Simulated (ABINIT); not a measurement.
## Beyond one shot: NaCl (Fm-3m)

Wanted: G0W0 and self-consistent gaps of NaCl (Fm-3m), with the cost of the cycles.

Main program and level: ABINIT 10.8.3; PBE and many-body steps on it, plane waves.

The database entry behind the starting cell differs from later determinations by our own check (an axis about 0.4 % short against later determinations), so it need not match the best structure at ambient conditions.

### 1. The starting structure

Symmetry: Fm-3m, No. 225, cubic system. Conventional cell: a = 5.620 Å, b = 5.620 Å, c = 5.620 Å, α = 90.00°, β = 90.00°, γ = 90.00°. Nearest to Na lie 6 Cl at 2.81 Å. Nearest to Cl lie 6 Na at 2.81 Å. Farther neighbours and most contacts between anions are not listed.

The cell and positions come from the Crystallography Open Database and are kept as given unless a step says otherwise.

### 2. Empty states on the mesh, 4×4×4 mesh, 41 bands

This step: ABINIT 10.8.3; DFT, PBE, plane waves, norm-conserving pseudopotentials.

The sums over transitions need many empty states on a uniform mesh; this step solves for them.

File run.abi:

```
acell 3*1.0 Angstrom
rprim 
  0.000000000000 2.810000000000 2.810000000000
  2.810000000000 0.000000000000 2.810000000000
  2.810000000000 2.810000000000 0.000000000000
ntypat 2
znucl 11 17
natom 2
typat 1 2
xred 
  0.000000000000 0.000000000000 0.000000000000
  0.500000000000 0.500000000000 0.500000000000
pp_dirpath "pseudos"
pseudos "Na.upf, Cl.upf"
ecut 38
ngkpt 4 4 4
nshiftk 1
shiftk 0 0 0
kptopt 1
chksymbreak 0
iscf -2
irdden 1
istwfk *1
nband 41
nbdbuf 4
tolwfr 1e-09
nstep 60
prtvol 0
indata_prefix "in"
outdata_prefix "out"
tmpdata_prefix "tmp"
```

Run with:

```console
$ OMP_NUM_THREADS=1 mpirun -n 4 abinit run.abi > log
```

Numbers of over 12 decimals in the logs are rounded to 6 here.

Log:

```text
.Version 10.8.3 of ABINIT. v10.8.2 released Aug 2026.

 Symmetries : space group Fm -3 m (#225); Bravais cF (face-center cubic)
[... echo of the input left out ...]
== DATASET  1 ==================================================================
-   mpi_nproc: 4, omp_nthreads: 1 (-1 if OMP is not activated)

--- !DatasetInfo
iteration_state: {dtset: 1, }
dimensions: {natom: 2, nkpt: 8, mband: 41, nsppol: 1, nspinor: 1, nspden: 1, mpw: 3383, }
cutoff_energies: {ecut:  38.0, pawecutdg:  -1.0, }
[...]
0.99486    1.06047    1.06047    1.24826    1.24826    1.24826    1.32802    1.32802
   1.36139    1.45455    1.45455    1.45455    1.63934    1.63934    1.63934    1.71799
   1.71800
 prteigrs : prtvol=0 or 1, do not print more k-points.

== END DATASET(S) ==============================================================
================================================================================

 -outvars: echo values of variables after computation  --------
            nband          41
             nkpt           8
          spgroup         225
 [... the other variables as echoed above ...]

 Calculation completed.
```

Run time: 6.5 s. Hardware: 4 MPI ranks of Arm Neoverse V2, shared host; peak memory 0.28 GiB.

This step gave:

```
gap                                                           : 5.150 eV
k of the valence top                                          : 0, 0, 0
k of the conduction bottom                                    : 0, 0, 0
least direct gap                                              : 5.150 eV
k points computed                                             : 8
lowest point of the top converged band, above the valence top : 39.41 eV
```

On this mesh the gap is 5.150 eV.

The density comes from a self-consistent run that is not shown.

### 3. Screening, 4×4×4 mesh, 37 bands, screening to 106.1 eV

The RPA dielectric matrix is built and inverted for each q.

This step: RPA screening on PBE, plane waves, norm-conserving pseudopotentials.

run.abi: that of step 2 with these lines changed.

```diff
@@ -20,10 +20,11 @@
 chksymbreak 0
-iscf -2
-irdden 1
 istwfk *1
-nband 41
-nbdbuf 4
-tolwfr 1e-09
-nstep 60
-prtvol 0
+occopt 1
+irdwfk 1
+optdriver 3
+nband 37
+ecuteps 3.9
+inclvkb 2
+awtr 1
+symchi 1
 indata_prefix "in"
```

Log:

```text
.Version 10.8.3 of ABINIT. v10.8.2 released Aug 2026.

 Symmetries : space group Fm -3 m (#225); Bravais cF (face-center cubic)
[... echo of the input left out ...]
== DATASET  1 ==================================================================
-   mpi_nproc: 4, omp_nthreads: 1 (-1 if OMP is not activated)

--- !DatasetInfo
iteration_state: {dtset: 1, }
dimensions: {natom: 2, nkpt: 8, mband: 37, nsppol: 1, nspinor: 1, nspden: 1, mpw: 3383, }
cutoff_energies: {ecut:  38.0, pawecutdg:  -1.0, }
electrons: {nelect:   1.60000000E+01, charge:   0.00000000E+00, occopt:   1.00000000E+00, tsmear:   1.00000000E-02, }

 SCREENING: Calculation of the susceptibility and dielectric matrices

 Based on a program developped by R.W. Godby, V. Olevano, G. Onida, and L. Reining.
 Incorporated in ABINIT by V. Olevano, G.-M. Rignanese, and M. Torrent.
.Using double precision arithmetic ; gwpc =  8

[... cell and pseudopotentials left out ...]
--------------------------------------------------------------------------------

 ==== K-mesh for the wavefunctions ====
 Number of points in the irreducible wedge :     8
[... list of points left out ...]
 Together with 48 symmetry operations and time-reversal symmetry
 yields    64 points in the full Brillouin Zone.

 ==== Q-mesh for the screening function ====
 Number of points in the irreducible wedge :     8
[... list of points left out ...]
 Together with 48 symmetry operations and time-reversal symmetry
 yields    64 points in the full Brillouin Zone.

 setmesh: FFT mesh size selected  =    27x   27x   27
          total number of points  =        19683

 vcoul_init : cutoff-mode = AUXILIARY_FUNCTION
 q-points for optical limit:   1
     1)      0.000010    0.000020    0.000030

- screening: taking advantage of time-reversal symmetry
- Maximum band index for partially occupied states nbvw = 8
- Remaining bands to be divided among processors   nbcw = 29
- Number of bands treated by each node ~7

 Number of electrons calculated from density =   16.0000; Expected =   16.0000
 average of density, n =  0.053429
 r_s =    1.6471
 omega_plasma =   22.2968 [eV]

 calculating chi0 at frequencies [eV] :
  1    0.000000E+00    0.000000E+00
  2    0.000000E+00    2.229681E+01

--------------------------------------------------------------------------------
  q-point number  1        q = ( 0.000000, 0.000000, 0.000000) [r.l.u.]
--------------------------------------------------------------------------------
[... chi0 elements left out ...]
 For q-point:  0.000010 0.000020 0.000030
  dielectric constant =   2.3679
  dielectric constant without local fields =   2.7819

  Average fulfillment of the sum rule on Im[epsilon] for q-point    1 :     35.73  [%]
[... wings left out ...]
  q-point number  2        q = ( 0.250000, 0.000000, 0.000000) [r.l.u.]
--------------------------------------------------------------------------------
[... chi0 elements left out ...]
  Average fulfillment of the sum rule on Im[epsilon] for q-point    2 :     49.23  [%]

 [... 6 further q-points ...]
```

The job ended after 5.5 s (4 MPI ranks; peak memory 0.51 GiB; 21 s of CPU time).

This step gave:

```
ε∞ with local fields, on this mesh, along the program's q direction : 2.368
the same without local fields                                       : 2.782
plasma frequency                                                    : 22.30 eV
plane waves in the screening matrix                                 : 113
```

Local fields lower ε∞ by 15 %. On a Γ-centred mesh this coarse the value itself is usually too large, while a short band sum pulls it down.

### 4. G0W0

The self-energy is evaluated for the states that the input lists, and the levels follow from it, in one-shot runs by the linearised quasiparticle equation.

This step: G0W0 on PBE, plane waves, norm-conserving pseudopotentials.

run.abi: that of step 3 with these lines changed.

```diff
@@ -23,8 +23,15 @@
 irdwfk 1
-optdriver 3
+optdriver 4
 nband 37
+gwcalctyp 0
+ecutsigx 38
+symsigma 1
+nkptgw 1
+kptgw 
+  0.0000000000 0.0000000000 0.0000000000
+bdgw 
+  6 12
 ecuteps 3.9
-inclvkb 2
-awtr 1
-symchi 1
+irdscr 1
+ppmodel 1
 indata_prefix "in"
```

Log:

```text
.Version 10.8.3 of ABINIT. v10.8.2 released Aug 2026.

 Symmetries : space group Fm -3 m (#225); Bravais cF (face-center cubic)
[... echo of the input left out ...]
== DATASET  1 ==================================================================
-   mpi_nproc: 4, omp_nthreads: 1 (-1 if OMP is not activated)

--- !DatasetInfo
iteration_state: {dtset: 1, }
dimensions: {natom: 2, nkpt: 8, mband: 37, nsppol: 1, nspinor: 1, nspden: 1, mpw: 3383, }
cutoff_energies: {ecut:  38.0, pawecutdg:  -1.0, }
electrons: {nelect:   1.60000000E+01, charge:   0.00000000E+00, occopt:   1.00000000E+00, tsmear:   1.00000000E-02, }

 SIGMA: Calculation of the GW corrections

 Based on a program developped by R.W. Godby, V. Olevano, G. Onida, and L. Reining.
 Incorporated in ABINIT by V. Olevano, G.-M. Rignanese, and M. Torrent.
.Using double precision arithmetic ; gwpc =  8

[... cell and pseudopotentials left out ...]
--------------------------------------------------------------------------------

 ==== K-mesh for the wavefunctions ====
 Number of points in the irreducible wedge :     8
[... list of points left out ...]
 Together with 48 symmetry operations and time-reversal symmetry
 yields    64 points in the full Brillouin Zone.

 ==== Q-mesh for screening function ====
 Number of points in the irreducible wedge :     8
[... list of points left out ...]
 Together with 48 symmetry operations and time-reversal symmetry
 yields    64 points in the full Brillouin Zone.

 vcoul_init : cutoff-mode = AUXILIARY_FUNCTION
 q-points for optical limit:   1
     1)      0.000010    0.000020    0.000030
 setmesh: FFT mesh size selected  =    45x   45x   45
          total number of points  =        91125

 Number of electrons calculated from density =   16.0000; Expected =   16.0000
 average of density, n =  0.053429
 r_s =    1.6471
 omega_plasma =   22.2968 [eV]

 === KS Band Gaps ===
  >>>> For spin  1
   Minimum direct gap =   5.1497 [eV], located at k-point      :   0.0000  0.0000  0.0000
   Fundamental gap    =   5.1497 [eV], Top of valence bands at :   0.0000  0.0000  0.0000
                                       Bottom of conduction at :   0.0000  0.0000  0.0000
 SIGMA fundamental parameters:
 PLASMON POLE MODEL  1
 number of plane-waves for SigmaX                 3383
 number of plane-waves for SigmaC and W            113
 number of plane-waves for wavefunctions          3383
 number of bands                                    37
 number of independent spin polarizations            1
 number of spinorial components                      1
 number of k-points in IBZ                           8
 number of q-points in IBZ                           8
 number of symmetry operations                      48
 number of k-points in BZ                           64
 number of q-points in BZ                           64
 number of frequencies for dSigma/dE                 9
 frequency step for dSigma/dE [eV]                0.25
 number of omega for Sigma on real axis              0
 max omega for Sigma on real axis  [eV]           0.00
 zcut for avoiding poles [eV]                     0.10

 EPSILON^-1 parameters (SCR file):
 dimension of the eps^-1 matrix on file            113
 dimension of the eps^-1 matrix used               113
 number of plane-waves for wavefunctions          3383
 number of bands                                    37
 number of q-points in IBZ                           8
 number of frequencies                               2
 number of real frequencies                          1
 number of imag frequencies                          1

 matrix elements of self-energy operator (all in [eV])

 Perturbative Calculation

--- !SelfEnergy_ee
iteration_state: {dtset: 1, }
kpoint     : [   0.000,    0.000,    0.000, ]
spin       : 1
KS_gap     :    5.150
QP_gap     :    7.913
Delta_QP_KS:    2.763
data: !SigmaeeData |
     Band     E0 <VxcDFT>   SigX SigC(E0)      Z dSigC/dE  Sig(E)    E-E0       E
        6  -0.539 -14.493 -18.927   2.389   0.816  -0.226 -16.161  -1.667  -2.206
        7  -0.539 -14.493 -18.927   2.389   0.816  -0.226 -16.161  -1.667  -2.206
        8  -0.539 -14.493 -18.927   2.389   0.816  -0.226 -16.161  -1.667  -2.206
        9   4.611  -8.178  -4.163  -2.750   0.867  -0.154  -7.082   1.096   5.707
       10  10.523  -8.376  -3.599  -2.837   0.860  -0.163  -6.708   1.668  12.192
       11  10.523  -8.376  -3.599  -2.837   0.860  -0.163  -6.708   1.668  12.192
       12  10.523  -8.376  -3.599  -2.837   0.860  -0.163  -6.708   1.668  12.192

== END DATASET(S) ==============================================================
================================================================================

 -outvars: echo values of variables after computation  --------
           etotal      0.0000000000E+00
            nband          37
             nkpt           8
          spgroup         225
 [... the other variables as echoed above ...]

 Calculation completed.
```

Wall time 2.6 s (4 MPI ranks); peak memory 0.17 GiB; 9.9 s of CPU time.

This step gave:

* G0W0 gap on the points computed: 7.913 eV
* starting gap on the mesh: 5.150 eV
* k of the valence top: 0, 0, 0
* k of the conduction bottom: 0, 0, 0
* Z at the valence top: 0.816
* Z at the conduction bottom: 0.867
* least direct G0W0 gap on the computed points: 7.913 eV

The gap on the mesh goes from 5.15 eV to 7.91 eV, a correction of +2.76 eV.

### 5. evGW0, cycle 1

This step: evGW0 on PBE, plane waves, norm-conserving pseudopotentials.

run.abi: that of step 4 with these lines changed.

```diff
@@ -25,10 +25,24 @@
 nband 37
-gwcalctyp 0
+gwcalctyp 10
 ecutsigx 38
 symsigma 1
-nkptgw 1
+nkptgw 8
 kptgw 
   0.0000000000 0.0000000000 0.0000000000
+  0.2500000000 0.0000000000 0.0000000000
+  0.5000000000 0.0000000000 0.0000000000
+  0.2500000000 0.2500000000 0.0000000000
+  0.5000000000 0.2500000000 0.0000000000
+  -0.2500000000 0.2500000000 0.0000000000
+  0.5000000000 0.5000000000 0.0000000000
+  -0.2500000000 0.5000000000 0.2500000000
 bdgw 
-  6 12
+  1 30
+  1 30
+  1 30
+  1 30
+  1 30
+  1 30
+  1 30
+  1 30
 ecuteps 3.9
```

Log:

```text
.Version 10.8.3 of ABINIT. v10.8.2 released Aug 2026.

 Symmetries : space group Fm -3 m (#225); Bravais cF (face-center cubic)
[... echo of the input left out ...]
== DATASET  1 ==================================================================
-   mpi_nproc: 4, omp_nthreads: 1 (-1 if OMP is not activated)

--- !DatasetInfo
iteration_state: {dtset: 1, }
dimensions: {natom: 2, nkpt: 8, mband: 37, nsppol: 1, nspinor: 1, nspden: 1, mpw: 3383, }
cutoff_energies: {ecut:  38.0, pawecutdg:  -1.0, }
electrons: {nelect:   1.60000000E+01, charge:   0.00000000E+00, occopt:   1.00000000E+00, tsmear:   1.00000000E-02, }

 SIGMA: Calculation of the GW corrections

 Based on a program developped by R.W. Godby, V. Olevano, G. Onida, and L. Reining.
 Incorporated in ABINIT by V. Olevano, G.-M. Rignanese, and M. Torrent.
.Using double precision arithmetic ; gwpc =  8

[... cell and pseudopotentials left out ...]
--------------------------------------------------------------------------------

 ==== K-mesh for the wavefunctions ====
 Number of points in the irreducible wedge :     8
[... list of points left out ...]
 Together with 48 symmetry operations and time-reversal symmetry
 yields    64 points in the full Brillouin Zone.

 ==== Q-mesh for screening function ====
 Number of points in the irreducible wedge :     8
[... list of points left out ...]
 Together with 48 symmetry operations and time-reversal symmetry
 yields    64 points in the full Brillouin Zone.

 vcoul_init : cutoff-mode = AUXILIARY_FUNCTION
 q-points for optical limit:   1
     1)      0.000010    0.000020    0.000030
 setmesh: FFT mesh size selected  =    45x   45x   45
          total number of points  =        91125

 Number of electrons calculated from density =   16.0000; Expected =   16.0000
[...]
QP_gap     :   11.457
Delta_QP_KS:    3.303
data: !SigmaeeData |
     Band     E_DFT   <VxcDFT>   E(N-1)  <Hhartree>   SigX  SigC[E(N-1)]    Z     dSigC/dE  Sig[E(N)]  DeltaE  E(N)_pert E(N)_diago
[...]
--- !SelfEnergy_ee
iteration_state: {dtset: 1, }
kpoint     : [  -0.250,    0.500,    0.250, ]
spin       : 1
KS_gap     :    9.609
QP_gap     :   13.099
Delta_QP_KS:    3.490
data: !SigmaeeData |
     Band     E_DFT   <VxcDFT>   E(N-1)  <Hhartree>   SigX  SigC[E(N-1)]    Z     dSigC/dE  Sig[E(N)]  DeltaE  E(N)_pert E(N)_diago
[...]
29    31.224    -7.507    31.224    38.731    -1.440    -5.849     3.356     0.702    -6.776     0.731    31.955    31.442
       30    31.430    -9.602    31.430    41.032    -2.534    -5.761     1.094     0.086    -8.171     1.431    32.861    32.737

 New Fermi energy :        6.050922E-02 Ha ,    1.646540E+00 eV
 New Exchange energy :    -9.327084E+00 Ha ,   -2.538029E+02 eV

 === QP Band Gaps ===
  >>>> For spin  1
   Minimum direct gap =   8.4582 [eV], located at k-point      :   0.0000  0.0000  0.0000
   Fundamental gap    =   8.4582 [eV], Top of valence bands at :   0.0000  0.0000  0.0000
                                       Bottom of conduction at :   0.0000  0.0000  0.0000

 writing QP data on file : out_QPS

 Convergence of QP corrections
 >>>>> For spin  1 <<<<<
.  kptgw no:  1; Maximum DeltaE = ( -15.824  -3.940) for band index:  1
.  kptgw no:  2; Maximum DeltaE = ( -14.638  -3.670) for band index:  1
.  kptgw no:  3; Maximum DeltaE = ( -16.841  -3.975) for band index:  1
[...]
.  kptgw no:  7; Maximum DeltaE = ( -15.570  -3.427) for band index:  1
.  kptgw no:  8; Maximum DeltaE = ( -15.764  -3.755) for band index:  1

== END DATASET(S) ==============================================================
================================================================================

 -outvars: echo values of variables after computation  --------
           etotal      0.0000000000E+00
            nband          37
             nkpt           8
          spgroup         225
 [... the other variables as echoed above ...]

 Calculation completed.
```

Wall time 45 s (4 MPI ranks); peak memory 2.1 GiB.

Numbers from this step:

* quasiparticle gap on the mesh: 8.459 eV
* gap of the density functional on the mesh: 5.150 eV
* k of the valence top: 0, 0, 0
* k of the conduction bottom: 0, 0, 0
* Z at the valence top: 0.816
* Z at the conduction bottom: 0.867
* least direct quasiparticle gap on the computed points: 8.459 eV

Against G0W0 in ABINIT (4×4×4 mesh, 37 bands, screening to 106.1 eV, Godby-Needs plasmon pole), the gap moves by +0.546 eV. This first cycle still uses the starting levels; it takes the full correction, at all points of the mesh, and its linearised value is 7.913 eV.

### 6. evGW0, cycle 2

The corrected levels of the last cycle go back in.

run.abi: that of step 5 with these lines changed.

```diff
@@ -50,2 +50,3 @@
 ppmodel 1
+irdqps 1
 indata_prefix "in"
```

Log:

```text
.Version 10.8.3 of ABINIT. v10.8.2 released Aug 2026.

 Symmetries : space group Fm -3 m (#225); Bravais cF (face-center cubic)
[... echo of the input left out ...]
== DATASET  1 ==================================================================
-   mpi_nproc: 4, omp_nthreads: 1 (-1 if OMP is not activated)

--- !DatasetInfo
iteration_state: {dtset: 1, }
dimensions: {natom: 2, nkpt: 8, mband: 37, nsppol: 1, nspinor: 1, nspden: 1, mpw: 3383, }
cutoff_energies: {ecut:  38.0, pawecutdg:  -1.0, }
[...]
.  kptgw no:  3; Maximum DeltaE = (  -3.086   1.190) for band index:  1
[...]
.  kptgw no:  7; Maximum DeltaE = (  -3.061   1.121) for band index:  1
.  kptgw no:  8; Maximum DeltaE = (  -2.895   1.213) for band index:  1

== END DATASET(S) ==============================================================
================================================================================

 -outvars: echo values of variables after computation  --------
           etotal      0.0000000000E+00
            nband          37
             nkpt           8
          spgroup         225
 [... the other variables as echoed above ...]

 Calculation completed.
```

Wall time 44 s (4 MPI ranks); peak memory 2.1 GiB.

Numbers from this step:

```
quasiparticle gap on the mesh                         : 8.286 eV
gap of the density functional on the mesh             : 5.150 eV
k of the valence top                                  : 0, 0, 0
k of the conduction bottom                            : 0, 0, 0
least direct quasiparticle gap on the computed points : 8.286 eV
```

Against the cycle before, the gap moves by −0.173 eV.

[end of part 1 of 3]

[Paths, hosts, dates, memory and timing lines, banners, echoed tables and standing remarks are left out of the program output.]

[Logs are printed without paths, hosts, clocks, repeated set-up lines and the standing remarks that a program may print on its own settings, such as how far it seeks lower states.]

[Runs of the session that timed out or met a known fault of the program may be left out.]

[Hosts, paths, dates, database ids (printed as entryN), source tags and the programs' standing remarks are cut or masked in the printed files.]

[G0W0 gaps are taken among the corrected bands and points alone; a level outside them can change the order at an edge.]

[Where the unnamed code stands beside ABINIT at settings called matched, ABINIT's density can come from a denser mesh and the files from another edition; pairs whose starting gaps differed by over 0.03 eV were left out, so agreement reads better than it is.]
